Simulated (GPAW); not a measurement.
# 2H-VSe2 monolayer in an electric field, part 2 of 2

Wanted: the out-of-plane polarisability of 2H-VSe2 monolayer.

GPAW 26.7.0; GPAW, PAW setups; layer in a repeated cell with vacuum, relaxation of atoms and in-plane cell (the session's first sound run).

So far. Step 5 (Field on): The dipole is now -0.0295 e Å, against 1.5e-4 in the run without a field.

## (7) Field on (continued)

Level of this step: GPAW, PAW setups; slab in vacuum (GPAW).

Electrostatic potential energy of an electron (without an applied field's), less the Fermi level, planar mean against z:

```csv
z (Å),"electrostatic potential energy of an electron (without an applied field's), less the Fermi level, planar mean (eV)"
0.0,5.45
0.5,5.59
1.0,5.59
1.5,5.59
2.0,5.59
2.5,5.59
3.0,5.59
3.5,5.59
4.0,5.59
4.5,5.59
5.0,5.58
5.5,5.56
6.0,5.45
6.5,4.98
7.0,2.86
7.5,-5.59
8.0,-19.5
8.5,-7.56
9.0,-5.10
9.5,-12.6
10.0,-8.12
10.5,-4.61
11.0,-16.3
11.5,-12.5
12.0,0.429
12.5,4.22
13.0,5.07
13.5,5.26
14.0,5.30
14.5,5.31
15.0,5.31
15.5,5.31
16.0,5.31
16.5,5.31
17.0,5.31
17.5,5.31
18.0,5.31
18.5,5.31
19.0,5.37
```

## (8) In a field

File run.py:

```python
import json
import numpy as np
from ase import Atoms
from gpaw import GPAW, PW
from gpaw.external import ConstantElectricField

slab = Atoms(
    ['Se', 'V', 'Se'],
    positions=[
        [-0.00000, 1.93042, 8.00000],
        [-0.00000, 0.00000, 9.60145],
        [-0.00000, 1.93042, 11.20290]],
    cell=[[3.34357, 0.0, 0.0], [-1.67179, 2.89561, 0.0], [0.0, 0.0, 19.2029]],
    pbc=[True, True, False],
    magmoms=[0.0, 1.0, 0.0])

slab.calc = GPAW(mode=PW(400), xc='PBE', kpts={'size': (12, 12, 1), 'gamma': True},
                 occupations={'name': 'fermi-dirac', 'width': 0.05}, nbands='160%',
                 convergence={'density': 1e-05}, maxiter=200,
                 poissonsolver={'dipolelayer': 'xy'},
                 external=ConstantElectricField(0.1, [0, 0, 1]),
                 symmetry={'tolerance': 1e-3}, txt='slab.txt')
result = {}
energy = slab.get_potential_energy()
fermi = slab.calc.get_fermi_level()
v = slab.calc.get_electrostatic_potential().mean((0, 1)) - fermi
n = slab.calc.get_pseudo_density().mean((0, 1))
L = slab.cell[2, 2]
z = np.arange(len(v)) * L / len(v)
low, high = slab.positions[:, 2].min(), slab.positions[:, 2].max()
below, above = np.interp([low - 5.8, high + 5.8], z, v)
slopes = [np.interp(x, z, np.gradient(v, z)) for x in (low - 5.8, high + 5.8)]
eps = np.array([[slab.calc.get_eigenvalues(k, s) for k in range(len(slab.calc.get_ibz_k_points()))]
                for s in range(slab.calc.get_number_of_spins())]) - fermi
top, bottom = eps[eps < 0].max(), eps[eps > 0].min()
dipole = slab.get_dipole_moment()[2]
print(f'energy {energy:.4f} eV, Fermi level {fermi:.4f} eV, dipole {dipole:.5f} e A')
print(f'potential 5.8 A off the faces, from the Fermi level: lower {below:.4f} eV, upper {above:.4f} eV')
print(f'slope of the potential there: lower {slopes[0]:.5f}, upper {slopes[1]:.5f} eV/A')
print(f'nearest levels on the mesh: {top:.4f} and {bottom:.4f} eV')
print('magnetic moment', round(slab.get_magnetic_moment(), 3))
result.update(energy=energy, fermi=fermi, dipole=dipole, below=below, above=above, slopes=slopes, edges=[top, bottom],
              z=z.tolist(), v=v.tolist(), n=n.tolist(), positions=slab.positions.tolist(),
              forces=slab.get_forces(apply_constraint=False).tolist(), moments=slab.get_magnetic_moments().tolist())
json.dump(result, open('result.json', 'w'))
```

The run is started by

```console
$ OMP_NUM_THREADS=1 OPENBLAS_NUM_THREADS=1 python run.py
```

The log of the run:

```text
energy -17.5907 eV, Fermi level -1.5325 eV, dipole 0.02948 e A
potential 5.8 A off the faces, from the Fermi level: lower 5.7276 eV, upper 5.1766 eV
slope of the potential there: lower -0.00002, upper 0.00001 eV/A
nearest levels on the mesh: -0.1095 and 0.1408 eV
magnetic moment 0.991
```

Elapsed: 3.8 min, on 1 thread of Arm Neoverse V1, shared host; peak memory 0.41 GiB.

Table of electrostatic potential energy of an electron (without an applied field's), less the Fermi level, planar mean by z:

```csv
z (Å),"electrostatic potential energy of an electron (without an applied field's), less the Fermi level, planar mean (eV)"
0.0,5.45
0.5,5.73
1.0,5.73
1.5,5.73
2.0,5.73
2.5,5.73
3.0,5.73
3.5,5.73
4.0,5.73
4.5,5.73
5.0,5.72
5.5,5.69
6.0,5.58
6.5,5.11
7.0,2.98
7.5,-5.49
8.0,-19.4
8.5,-7.50
9.0,-5.07
9.5,-12.6
10.0,-8.14
10.5,-4.66
11.0,-16.4
11.5,-12.6
12.0,0.317
12.5,4.09
13.0,4.94
13.5,5.12
14.0,5.16
14.5,5.17
15.0,5.18
15.5,5.18
16.0,5.18
16.5,5.18
17.0,5.18
17.5,5.18
18.0,5.18
18.5,5.18
19.0,5.29
```

The dipole is now 0.0295 e Å, against 1.5e-4 in the run without a field.

## (9) In a field

Changes to run.py since step 8:

```diff
@@ -20,3 +20,3 @@
                  poissonsolver={'dipolelayer': 'xy'},
-                 external=ConstantElectricField(0.1, [0, 0, 1]),
+                 external=ConstantElectricField(0.2, [0, 0, 1]),
                  symmetry={'tolerance': 1e-3}, txt='slab.txt')
```

The log of the run:

```text
energy -17.5951 eV, Fermi level -1.5338 eV, dipole 0.05898 e A
potential 5.8 A off the faces, from the Fermi level: lower 6.0052 eV, upper 4.9029 eV
slope of the potential there: lower -0.00003, upper 0.00001 eV/A
nearest levels on the mesh: -0.1095 and 0.1407 eV
magnetic moment 0.991
```

It took 3.8 min on 1 thread; peak memory 0.41 GiB.

The dipole is now 0.0590 e Å, against 1.5e-4 in the run without a field.

## (10) In a field

Changes to run.py since step 9:

```diff
@@ -20,3 +20,3 @@
                  poissonsolver={'dipolelayer': 'xy'},
-                 external=ConstantElectricField(0.2, [0, 0, 1]),
+                 external=ConstantElectricField(0.3, [0, 0, 1]),
                  symmetry={'tolerance': 1e-3}, txt='slab.txt')
```

The log of the run:

```text
energy -17.6025 eV, Fermi level -1.5359 eV, dipole 0.08849 e A
potential 5.8 A off the faces, from the Fermi level: lower 6.2842 eV, upper 4.6303 eV
slope of the potential there: lower -0.00004, upper 0.00001 eV/A
nearest levels on the mesh: -0.1096 and 0.1407 eV
magnetic moment 0.991
```

It took 3.8 min on 1 thread; peak memory 0.41 GiB.

The dipole is now 0.0885 e Å, against 1.5e-4 in the run without a field.

## (11) The series

The members are put on one axis.

This step: induced dipole against applied field (GPAW 26.7.0).

Dipole along the normal against field:

```csv
field (V/Å),dipole along the normal (e·Å)
-0.200,-0.0590
-0.100,-0.0295
-0.050,-0.0147
0.000,1.5e-4
0.050,0.0147
0.100,0.0295
0.200,0.0590
0.300,0.0885
```

## (12) Summary of results

| Property | Result |
| --- | --- |
| work function, both faces | 5.45 eV |
| dipole along the normal | 1.5e-4 e Å, near the numerical noise |
| induced dipole per field | 0.295 e Å per V/Å |
| out-of-plane polarisability per area, α/(ε0 A) | 5.51 Å |

**Reading.** The field induces 0.295 e Å per V/Å, a polarisable thickness α/(ε0 A) of 5.51 Å beside 3.20 Å between the outermost nuclei. A perfect conductor would give the distance between its two image planes; a dielectric of thickness t gives t(1 - 1/ε). The induced dipole is linear in the field over this range. One magnetic start was tried; another order may lie lower. The layer's cell and atoms come from the relaxation; spin-orbit coupling and temperature are left out.

[Logs are printed without paths, hosts, clocks, repeated set-up lines and the standing remarks that a program may print on its own settings, such as how far it seeks lower states.]

[Hosts, paths, dates, database ids (printed as entryN), source tags and the programs' standing remarks are cut or masked in the printed files.]
